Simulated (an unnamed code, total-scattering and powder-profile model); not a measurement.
# CaCrGeH: what the settings do to G(r)

Space group P3m1 (no. 156), a = 4.3136 Å, c = 3.8977 Å.

```csv
site,atom,x,y,z
1a,Ge,0,0,0.4823
1b,Cr,1/3,2/3,0.4824
1c,Ca,2/3,1/3,0.9823
1b,H,1/3,2/3,0.9819
```

A made-up structure: cell and coordinates come from a PBEsol relaxation of a made-up starting structure.

G(r) = 4πr[ρ(r) − ρ₀] is calculated in real space: each pair gives a Gaussian of variance (Ui + Uj)(1 − δ₂/r² + Qbroad²r²) and weight bi bj/⟨b⟩², damped by exp(−(Qdamp r)²/2) and cut at Qmax. Base settings: X-ray weights (bi = Z) (H as D), Uiso Ge 0.0127, Cr 0.0135, Ca 0.011, H 0.0206 Å², Qmax 20 Å⁻¹, Qdamp 0.03 Å⁻¹, Qbroad 0.01 Å⁻¹, δ₂ 2 Å², r up to 10.0 Å.

Maxima of clear prominence from the shortest distance on (24 at most), r in Å (G in Å⁻²): 2.48 (1.8), 3.16 (5.8), 4.35 (2.1), 5.34 (0.5), 5.81 (2.6), 6.38 (2.1), 6.84 (2.2), 7.64 (3.2), 8.87 (5.3).

Change: the H site 4 moved by 0.1887 Å.

Maxima: 2.48 (1.8), 3.16 (5.8), 4.35 (2.1), 5.34 (0.5), 5.81 (2.6), 6.38 (2.1), 6.84 (2.2), 7.64 (3.2), 8.87 (5.3). Against the base, the maximum nearest 2.48 Å goes from 1.8 to 1.8 Å⁻² (shells may merge or split there), the r.m.s. of G beyond 7.0 Å goes from 2.72 to 2.71 and the largest change of G is -0.1 Å⁻², at 1.9 Å. Distances to the moved atoms change, so their peaks shift or split.

Cost of the run (unnamed code, cell relaxation, PBEsol, spin-polarised, CaCrGeH, 4 atoms, k-mesh 8×8×6, cutoff 420 eV): 49 s of wall time on 4 threads of Arm Neoverse V2, shared host.

[Logs are printed without paths, hosts, clocks, repeated set-up lines and the standing remarks that a program may print on its own settings, such as how far it seeks lower states.]

[A formula made up here can match a known compound.]
